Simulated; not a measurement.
The compound is SrMoO3 (Pm-3m).

```
Sr Mo O
1.0
     0.00000   -3.97600    0.00000
     0.00000    0.00000    3.97600
    -3.97600    0.00000    0.00000
Sr Mo O
1 1 3
Direct
  0.00000 0.00000 0.00000
  0.50000 0.50000 0.50000
  0.50000 0.50000 0.00000
  0.50000 0.00000 0.50000
  0.00000 0.50000 0.50000
```

 The program's search for lower electronic states was switched off, so nothing shows that the state found is the lowest. PAW set soft_2, made with PBE.

A constrained-RPA run (non-magnetic LDA; Mo t2g, bands v1 to c2, 4×4×4 mesh, medium accuracy) builds 3 functions on bands 3.8 eV wide, with 2.0 electrons in the window. The bare on-site interaction is 11.6 eV and the bare J 0.41 eV.

Q: Estimate U, U′ and J.

On the Mo t2g shell, U = 2.99 eV (26 % of the bare value), U′ = 2.38 eV, J = 0.29 eV.

The parent state is non-magnetic and the interaction static (zero frequency); U depends on the window and the orbitals, so it belongs to this model alone.

Measured cost: 6.5 s on 16 threads of Intel Xeon 6975P-C (Granite Rapids), shared host (SCF and constrained RPA, LDA, SrMoO3, 5 atoms, k-mesh 8×8×8, cutoff 420 eV, screening k-mesh 4×4×4).

[Paths, hosts, dates, memory and timing lines, banners, echoed tables and standing remarks are left out of the program output.]

[Logs are printed without paths, hosts, clocks, repeated set-up lines and the standing remarks that a program may print on its own settings, such as how far it seeks lower states.]

[Runs of the session that timed out or met a known fault of the program may be left out.]

[Hosts, paths, dates, database ids (printed as entryN), source tags and the programs' standing remarks are cut or masked in the printed files.]
